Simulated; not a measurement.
# 1T-CdCl2 monolayer in a perpendicular field, part 2 of 2

Aim: how the 1T-CdCl2 monolayer screens a field along its normal, and what the field does to its bands. A positive field points along +c.

Plane-wave DFT, PBE-D3(BJ), built-in PAW (set soft_1); PAW set soft_1.

So far, gap on the k-mesh (eV): step 2 (relaxation) 3.96.

## Step 3: Atoms held, field 0

A sawtooth potential applies the field, turning back in the middle of the vacuum. With the dipole correction the typed value is the field outside the slab. The induced dipole is small, so the SCF threshold is tight.

The cell differs from the one that the last finished run ended in (c 34.589 → 20.911 Å).

File input.yaml:

```yaml
crystal:
  lattice:
    - [3.8488732766, 0.0, 0.0]
    - [-1.9244366383, 3.3332220335, 0.0]
    - [0.0, 0.0, 20.9110019309]
  atoms:
    - { symbol: Cl, position: [0.6666666667, 0.3333333333, 0.4303954459] }
    - { symbol: Cd, position: [0.0, 0.0, 0.5] }
    - { symbol: Cl, position: [0.3333333333, 0.6666666667, 0.5696045541] }
kpoints:
  mp_grid: { grid: [12, 12, 1] }
  band_path:
    path: [[0, 0, 0], [0.5, 0, 0], [0.33333333, 0.33333333, 0], [0, 0, 0]]
    npoints: 16
hamiltonian:
  xc: pbe
  dispersion: d3bj
  pseudopotentials: { kind: paw, paw: { folder: soft_1 } }
scf:
  occupations: { method: fermi_dirac, width: 0.02585 }
  convergence: { dr2_threshold: 1.0e-10 }
efield:
  axis: 3
  dipole_correction: true
  ramp_position: 0.97
  ramp_width: 0.06
  amplitude: 0
output:
  dos: { projected: true, e_range: [-6, 5] }
  write_potential: true
  write_density: true
  volumetric_format: npy
  elf: true
```

Started as:

```sh
$ dft run input.yaml --threads 2 --pin off --max-ram 3072MiB --backend cpu --events-out ev --progress --plain --runs-dir out
```

Numbers of over 12 decimals in the logs are rounded to 6 here.

Log:

```text
[...]
Crystal: 3 atoms, lattice volume = 268.270 Å³
Basis set: ecut = 420 eV, 5205 PW (Γ)
Bands: 21, of which v1, the nominal top of the filled ones, is band 17 counted from 1 (16 counted from 0)
Symmetry: 6 space group operations
k-points: 19 of 144 (time reversal used)
[...]
SCF iter   1: F=—  HF=-10418.016307 eV  |F-HF|=—  |Δ(HF+E_count)|=         —  Δρ=1.84e-2  dr2=2.11e0  ethr=3.10e-3  p=0.000 e·Å  D=1.91e-14 V/Å  ΔV_dip=-0.00 eV  dr2_dipole=2.06e-9  V_vac-E_F(+/−)=5.78/5.78 eV  ⟨swp⟩=9.8  Hψ=2573  notcnv=0
efield: sawtooth ramp at fractional position 0.9700 (set: `efield.ramp_position`, or a place that a band, a saddle search or an elastic batch's reference lends), width 0.0600; the density the first Hamiltonian is built on has a dipole p = 0.000 e·Å; the dipole correction subtracts the counter field D = 1.91e-14 V/Å, which shifts the + side's vacuum level by -0.00 eV against the − side's; the planar-averaged density in the ramp window peaks in size at 9.2e-7 e/Å³
[...]
SCF iter   2: F=—  HF=-10417.380246 eV  |F-HF|=—  |Δ(HF+E_count)|=   6.36e-1  Δρ=8.36e-3  dr2=1.23e-1  ethr=3.10e-3  p=0.000 e·Å  D=1.44e-5 V/Å  ΔV_dip=-0.00 eV  dr2_dipole=3.36e-9  V_vac-E_F(+/−)=6.00/6.00 eV  ⟨swp⟩=3.5  Hψ=1019  notcnv=0
[...]
SCF iter  11: F=-10417.357012 eV  HF=-10417.357012 eV  |F-HF|=2.73e-11  |Δ(HF+E_count)|=  3.64e-12  Δρ=5.05e-8  dr2=8.05e-12  ethr=1.00e-12  p=0.000 e·Å  D=3.30e-8 V/Å  ΔV_dip=-0.00 eV  dr2_dipole=2.53e-14  V_vac-E_F(+/−)=5.98/5.98 eV  ⟨swp⟩=3.0  Hψ=910  notcnv=0
SCF 1 converged in 11 iterations: F = -10417.357012 eV  dr2 = 8.05e-12
[...]
NSCF: frozen V_eff on 49 k-points
efield: sawtooth ramp at fractional position 0.9700 (kept from the solve that this one continues, or follows in the run), width 0.0600; the density the first Hamiltonian is built on has a dipole p = 0.000 e·Å; the dipole correction subtracts the counter field D = 3.30e-8 V/Å, which shifts the + side's vacuum level by -0.00 eV against the − side's; the planar-averaged density in the ramp window peaks in size at 9.1e-7 e/Å³
WARN: The output density's exchange-correlation potential varies sharply where the density is thin. Do not read a vacuum level from v_tot or v_xc, or from such a field of the output density. On a cell that repeats whose density bears no net charge and no dipole along the vacuum's axis use v_es (v_loc + v_h of the components); under efield.dipole_correction with no amplitude use v_es + v_field, which holds any externa [...]
SCF converged after 11 iterations
Free energy (F): -10417.357012 eV
[...]
Internal energy: -10417.357012 eV  (E = F + TS)
E sigma→0 (E₀):  -10417.357012 eV
Fermi energy:    -2.707142 eV
Dipole field:    D = 0.000000 V/Å  (p = 0.000000 e·Å, saw-weighted, corrected)
Work function:   Φ+ = 5.9769 eV   Φ− = 5.9769 eV
Levels:          The Fermi level and band energies are counted from a zero that moves with the ramp; work functions are not
[...]
--- Band table (eV; the first three rows and the last of 19) ---
  k-point 0: bands = [... 13 lower, -5.2571, -5.2571, -4.7201, -4.7201, -0.7561, 1.5485, 3.0038, 3.0183]
  k-point 1: bands = [... 13 lower, -5.3385, -5.3094, -4.8696, -4.7297, -0.5692, 1.7839, 3.0507, 3.1029]
  k-point 2: bands = [... 13 lower, -5.4558, -5.3070, -5.1768, -4.7493, -0.1507, 2.3021, 3.1218, 3.3567]
  k-point 18: bands = [... 13 lower, -6.6869, -6.3891, -5.0126, -5.0126, 0.6223, 3.7954, 3.7954, 5.0367]
```

Run time: 19 s. Hardware: 2 threads of Arm Neoverse N1, shared host; peak memory 0.49 GiB.

In the SCF lines HF is the Harris–Foulkes energy and dr2 the Hartree energy of the density residual, in eV; the loop may stop once dr2 is under the threshold and the program's other checks hold. Hψ counts applications of the Hamiltonian.

This step gave:

```
dipole along the normal            : 3.23e-7 e·Å
gap along the path                 : 3.964 eV
smallest direct gap along the path : 3.964 eV
ionisation energy, upper face      : 7.990 eV
electron affinity, upper face      : 4.026 eV
gap, the smaller of path and mesh  : 3.964 eV
```

Running mean over a fixed 2.8 Å (it still follows the layers) of the planar mean; the ramp of the sawtooth is left out. Electron's electrostatic potential energy less the Fermi level against z:

| z (Å) | electron's electrostatic potential energy less the Fermi level (eV) |
| --- | --- |
| 3.0 | 5.98 |
| 3.5 | 5.98 |
| 4.0 | 5.98 |
| 4.5 | 5.98 |
| 5.0 | 5.98 |
| 5.5 | 5.97 |
| 6.0 | 5.96 |
| 6.5 | 5.89 |
| 7.0 | 5.48 |
| 7.5 | 4.12 |
| 8.0 | 2.33 |
| 8.5 | 0.623 |
| 9.0 | -1.24 |
| 9.5 | -3.05 |
| 10.0 | -3.93 |
| 10.5 | -4.05 |
| 11.0 | -3.85 |
| 11.5 | -2.78 |
| 12.0 | -0.888 |
| 12.5 | 0.923 |
| 13.0 | 2.65 |
| 13.5 | 4.43 |
| 14.0 | 5.61 |
| 14.5 | 5.91 |
| 15.0 | 5.96 |
| 15.5 | 5.97 |
| 16.0 | 5.98 |
| 16.5 | 5.98 |
| 17.0 | 5.98 |
| 17.5 | 5.98 |
| 18.0 | 5.98 |

The density of states has structure finer than the step of the table below, so its rows give means over 0.25 eV, whole bins alone (the curve runs from -6 to 3.95 eV). Peaks (eV: height): -5.120: 12.9, -4.130: 4.57, -3.240: 10.6, -2.360: 15.5, -2.170: 19.6, 2.990: 5.37.

Density of states against energy, zero at the Fermi level of the run, which the smearing sets inside the gap; means over each step:

| energy (eV) | density of states (states/eV a cell) |
| --- | --- |
| -5.50 | 0 |
| -5.25 | 0.645 |
| -5.00 | 4.66 |
| -4.75 | 2.12 |
| -4.50 | 1.12 |
| -4.25 | 2.30 |
| -4.00 | 2.22 |
| -3.75 | 2.37 |
| -3.50 | 3.74 |
| -3.25 | 5.71 |
| -3.00 | 3.29 |
| -2.75 | 2.61 |
| -2.50 | 2.44 |
| -2.25 | 11.2 |
| -2.00 | 2.92 |
| -1.75 | 0 |
| -1.50 | 0 |
| -1.25 | 0 |
| -1.00 | 0 |
| -0.75 | 0 |
| -0.50 | 0 |
| -0.25 | 0 |
| 0.00 | 0 |
| 0.25 | 0 |
| 0.50 | 0 |
| 0.75 | 0 |
| 1.00 | 0 |
| 1.25 | 0 |
| 1.50 | 0 |
| 1.75 | 0 |
| 2.00 | 0.146 |
| 2.25 | 0.333 |
| 2.50 | 0.451 |
| 2.75 | 1.08 |
| 3.00 | 3.97 |
| 3.25 | 2.02 |
| 3.50 | 0 |

Projected DOS per atom over height of the atomic layer and energy from the Fermi level. Layers: Cl Cd Cl from below.

Ten even steps from '0' (0.00 states/eV) to '9' (3.56 states/eV), each cell a mean:
```
000
020
141
000
000
000
000
000
000
000
000
000
000
919
404
505
505
303
202
323
111
000
```
Columns: height of the atomic layer (Å) from 9 to 11.9; rows upwards: energy from the Fermi level (eV) from -5.96 to 3.94.

Electronic bands along the path, in eV, zero at the Fermi level of the run, which the smearing sets inside the gap:

| point | band 14 | band 15 | band 16 | band 17 | band 18 | band 19 | band 20 | band 21 |
| --- | --- | --- | --- | --- | --- | --- | --- | --- |
| Γ | -2.55 | -2.55 | -2.01 | -2.01 | 1.95 | 4.26 | 5.71 | 5.73 |
| halfway | -2.95 | -2.91 | -2.41 | -2.06 | 2.90 | 5.17 | 6.20 | 6.47 |
| M | -3.36 | -3.24 | -2.19 | -2.08 | 2.80 | 5.06 | 7.31 | 7.42 |
| halfway | -3.67 | -3.32 | -2.30 | -2.19 | 3.10 | 5.68 | 7.03 | 7.63 |
| K | -3.98 | -3.68 | -2.31 | -2.31 | 3.33 | 6.50 | 6.50 | 7.74 |
| halfway | -3.44 | -2.78 | -2.33 | -2.25 | 3.08 | 5.77 | 5.93 | 6.75 |
| Γ | -2.55 | -2.55 | -2.01 | -2.01 | 1.95 | 4.26 | 5.71 | 5.73 |

ELF in the ca plane at fractional y = 0.000, with atoms of Cd within 0.2 Å of it. It is the smooth field of the valence electrons, not physical close to the nuclei.

Values, 6 rows by 16 columns, each cell a mean:
```
0.00 0.00 0.00 0.00 0.00 0.00 0.02 0.10 0.48 0.37 0.07 0.01 0.00 0.00 0.00 0.00
0.00 0.00 0.00 0.00 0.00 0.03 0.23 0.33 0.18 0.18 0.36 0.16 0.01 0.00 0.00 0.00
0.00 0.00 0.00 0.00 0.00 0.08 0.51 0.70 0.21 0.33 0.71 0.40 0.04 0.00 0.00 0.00
0.00 0.00 0.00 0.00 0.00 0.07 0.45 0.63 0.18 0.28 0.65 0.35 0.03 0.00 0.00 0.00
0.00 0.00 0.00 0.00 0.00 0.01 0.13 0.21 0.23 0.20 0.22 0.09 0.01 0.00 0.00 0.00
0.00 0.00 0.00 0.00 0.00 0.00 0.01 0.10 0.58 0.44 0.06 0.01 0.00 0.00 0.00 0.00
```
Columns run along c (16.0 Å, from fractional 0.08 to 0.85 of the cell), rows up along a (3.8 Å). Atoms in or near the plane, at fractional coordinates: Cd at (0.50, 0.00).

Electrostatic potential energy in the ca plane at fractional y = 0.000, with atoms of Cd within 0.2 Å of it. With pseudopotentials it is smooth inside the atoms' cores, unlike the true potential.

Ten even steps from '0' (-25 eV) to '9' (3 eV), each cell a mean:
```
99999999999999999999850000168999999999999999
99999999999999999999873000478999999999999999
99999999999999999999887545789999999999999999
99999999999999999998888888888999999999999999
99999999999999999998888888888899999999999999
99999999999999999998888888888899999999999999
99999999999999999999888777888999999999999999
99999999999999999999875212688999999999999999
99999999999999999999861000268999999999999999
99999999999999999999850000058999999999999999
```
Columns run along c (16.0 Å, from fractional 0.08 to 0.85 of the cell; values clipped at the 3rd and 97th percentile), rows up along a (3.8 Å). Atoms in or near the plane, at fractional coordinates: Cd at (0.50, 0.00).

Valence density in the ca plane at fractional y = 0.000, with atoms of Cd within 0.2 Å of it. It is the smooth field of the valence electrons, not physical close to the nuclei.

Values in e/Å³, 6 rows by 16 columns, each cell a mean:
```
 0  0  0  0  0  0  0  0  7  4  0  0  0  0  0  0
 0  0  0  0  0  0  0  0  0  0  0  0  0  0  0  0
 0  0  0  0  0  0  0  0  0  0  0  0  0  0  0  0
 0  0  0  0  0  0  0  0  0  0  0  0  0  0  0  0
 0  0  0  0  0  0  0  0  1  1  0  0  0  0  0  0
 0  0  0  0  0  0  0  0 10  6  0  0  0  0  0  0
```
Columns run along c (16.0 Å, from fractional 0.08 to 0.85 of the cell), rows up along a (3.8 Å). Atoms in or near the plane, at fractional coordinates: Cd at (0.50, 0.00).

The gap is 3.96 eV, with the valence edge 7.99 eV and the conduction edge 4.03 eV under the upper vacuum level.

## Step 4: Single point, field 0.1 V/Å

input.yaml: that of step 3 with these lines changed.

```diff
@@ -24,7 +24,6 @@
   dipole_correction: true
-  ramp_position: 0.97
-  ramp_width: 0.06
-  amplitude: 0
+  ramp_position: 0.9388
+  ramp_width: 0.1224
+  amplitude: 0.1
 output:
-  dos: { projected: true, e_range: [-6, 5] }
   write_potential: true
@@ -32,2 +31 @@
   volumetric_format: npy
-  elf: true
```

Log:

```text
[...]
Crystal: 3 atoms, lattice volume = 268.270 Å³
Basis set: ecut = 420 eV, 5205 PW (Γ)
Bands: 21, of which v1, the nominal top of the filled ones, is band 17 counted from 1 (16 counted from 0)
Symmetry: 6 space group operations
k-points: 19 of 144 (time reversal used)
[...]
--- Band table (eV; the first three rows and the last of 19) ---
  k-point 0: bands = [... 13 lower, -5.2588, -5.2588, -4.7191, -4.7191, -0.7570, 1.5467, 2.7055, 3.2669]
  k-point 1: bands = [... 13 lower, -5.3380, -5.3109, -4.8687, -4.7288, -0.5701, 1.7812, 2.7812, 3.3304]
  k-point 2: bands = [... 13 lower, -5.4571, -5.3071, -5.1759, -4.7487, -0.1515, 2.2947, 2.9781, 3.4315]
  k-point 18: bands = [... 13 lower, -6.6826, -6.3890, -5.0219, -5.0032, 0.6219, 3.7913, 3.7977, 5.0311]
[key lines of the parts left out:]
SCF converged after 10 iterations
Free energy (F): -10417.358431 eV
Fermi energy:    -2.707235 eV
Dipole field:    D = 0.019140 V/Å  (p = 0.028376 e·Å, saw-weighted, corrected)
```

Elapsed: 18 s, on 2 threads; peak memory 0.45 GiB.

The dipole is 0.0284 e·Å, and the gap 3.962 eV.

## Step 5: Single point, field -0.1 V/Å

input.yaml: that of step 4 with these lines changed.

```diff
@@ -26,3 +26,3 @@
   ramp_width: 0.1224
-  amplitude: 0.1
+  amplitude: -0.1
 output:
```

Log:

```text
[...]
Crystal: 3 atoms, lattice volume = 268.270 Å³
Basis set: ecut = 420 eV, 5205 PW (Γ)
Bands: 21, of which v1, the nominal top of the filled ones, is band 17 counted from 1 (16 counted from 0)
Symmetry: 6 space group operations
k-points: 19 of 144 (time reversal used)
[...]
--- Band table (eV; the first three rows and the last of 19) ---
  k-point 0: bands = [... 13 lower, -5.2588, -5.2588, -4.7191, -4.7191, -0.7570, 1.5467, 2.7055, 3.2669]
  k-point 1: bands = [... 13 lower, -5.3380, -5.3109, -4.8687, -4.7288, -0.5701, 1.7813, 2.7812, 3.3304]
  k-point 2: bands = [... 13 lower, -5.4571, -5.3071, -5.1759, -4.7487, -0.1515, 2.2947, 2.9781, 3.4315]
  k-point 18: bands = [... 13 lower, -6.6826, -6.3890, -5.0219, -5.0032, 0.6219, 3.7913, 3.7977, 5.0311]
[key lines of the parts left out:]
SCF converged after 11 iterations
Free energy (F): -10417.358431 eV
Fermi energy:    -2.707232 eV
Dipole field:    D = -0.019138 V/Å  (p = -0.028373 e·Å, saw-weighted, corrected)
```

Run time: 19 s. Hardware: 2 threads; peak memory 0.44 GiB.

The dipole is -0.0284 e·Å, and the gap 3.962 eV.

## Step 6: Response, atoms held

This step: plane-wave DFT, PBE-D3(BJ), built-in PAW (set soft_1); response to a field along the normal, atoms held; PAW set soft_1.

The dipoles give the slope, and the difference of two potentials shows where the field is screened.

This step gave:

```yaml
equivalent_conductor_thickness_p_eps_0ae: 4.002 Å
distance_between_the_outer_atoms: 2.911 Å
```

The dipole of the cell by applied field:

| applied field (V/Å) | dipole of the cell (e·Å) |
| --- | --- |
| -0.1000 | -0.0284 |
| 0.0000 | 3.2e-7 |
| 0.1000 | 0.0284 |

Local field over the applied field, running mean. From the potentials at -0.1 and 0.1 V/Å; running mean over 2.5 Å. Table of local field over applied field by z:

| z (Å) | local field over applied field |
| --- | --- |
| 4.07 | 1.000 |
| 4.36 | 1.000 |
| 4.79 | 0.999 |
| 5.08 | 0.999 |
| 5.52 | 0.996 |
| 5.81 | 0.991 |
| 6.10 | 0.982 |
| 6.53 | 0.952 |
| 6.83 | 0.913 |
| 7.12 | 0.854 |
| 7.55 | 0.734 |
| 7.84 | 0.643 |
| 8.28 | 0.502 |
| 8.57 | 0.414 |
| 8.86 | 0.338 |
| 9.29 | 0.255 |
| 9.58 | 0.223 |
| 9.87 | 0.206 |
| 10.31 | 0.196 |
| 10.60 | 0.196 |
| 11.04 | 0.206 |
| 11.33 | 0.223 |
| 11.62 | 0.255 |
| 12.05 | 0.338 |
| 12.34 | 0.414 |
| 12.63 | 0.502 |
| 13.07 | 0.643 |
| 13.36 | 0.734 |
| 13.80 | 0.854 |
| 14.09 | 0.913 |
| 14.38 | 0.952 |
| 14.81 | 0.982 |
| 15.10 | 0.991 |
| 15.39 | 0.996 |
| 15.83 | 0.999 |
| 16.12 | 0.999 |
| 16.55 | 1.000 |
| 16.84 | 1.000 |

Electrons, planar mean, per unit field. Induced electron density against z:

| z (Å) | induced electron density (e/Å³ per V/Å) |
| --- | --- |
| 4.07 | 3.1e-7 |
| 4.50 | 1.0e-6 |
| 4.94 | 3.4e-6 |
| 5.37 | 1.1e-5 |
| 5.81 | 3.5e-5 |
| 6.24 | 1.1e-4 |
| 6.68 | 3.0e-4 |
| 7.12 | 7.8e-4 |
| 7.55 | 0.00183 |
| 7.99 | 0.00326 |
| 8.42 | 0.00295 |
| 8.86 | 0.00119 |
| 9.29 | 3.4e-4 |
| 9.73 | -7.7e-4 |
| 10.17 | -5.7e-4 |
| 10.75 | 5.7e-4 |
| 11.18 | 7.7e-4 |
| 11.62 | -3.4e-4 |
| 12.05 | -0.00119 |
| 12.49 | -0.00295 |
| 12.92 | -0.00326 |
| 13.36 | -0.00183 |
| 13.80 | -7.8e-4 |
| 14.23 | -3.0e-4 |
| 14.67 | -1.1e-4 |
| 15.10 | -3.5e-5 |
| 15.54 | -1.1e-5 |
| 15.97 | -3.4e-6 |
| 16.41 | -1.0e-6 |
| 16.84 | -3.0e-7 |

The smaller of the gaps on the path and on the k-mesh, counted as 0 under 0.03 eV; in a wide-gap layer a fall can come from a state in the tilted vacuum. The gap stays at 3.96 eV for applied field from -0.1 to 0.1 V/Å.

By hand: between -0.1 and 0.1 V/Å the dipole changes by 0.05675 e·Å, a slope of 0.2837 e·Å²/V. A perfect conductor of thickness t has p = ε₀AEt, so t = 180.95 × 0.2837 / 12.829 = 4.00 Å (e/ε₀ = 180.95 V·Å, A in Å²).

The induced dipole is that of a conductor 4.00 Å thick.

## Step 7: Results

```yaml
gap_without_field: 3.96 eV
ionisation_energy_upper_face: 7.99 eV
electron_affinity_upper_face: 4.03 eV
equivalent_conductor_thickness_atoms_held: 4.00 Å
```

In words: The induced dipole equals that of a perfect conductor 4.00 Å thick, while the outer atoms lie 2.91 Å apart; an out-of-plane ε follows only once a thickness t is chosen, by 1 − 1/ε = 4.00 Å / t. The gap stays within 0.01 eV of 3.96 eV over the fields run, up to 0.1 V/Å in size. Semilocal functionals give gaps that are too small, and excitons are not included. Spin-orbit coupling is left out, which matters for the bands of elements this heavy.

[Logs are printed without paths, hosts, clocks, repeated set-up lines and the standing remarks that a program may print on its own settings, such as how far it seeks lower states.]

[Hosts, paths, dates, database ids (printed as entryN), source tags and the programs' standing remarks are cut or masked in the printed files.]

[Maps of the electrostatic potential energy from the program leave out the sawtooth potential of an applied field or a dipole correction, so their vacuum need not be flat; planar profiles and work functions include it.]

[The density of states shown here was stored with 400 of the rows of the run's finer table, so its peaks can read low, often by over a quarter, or be missed, and its means over a window can be off by a tenth or more.]
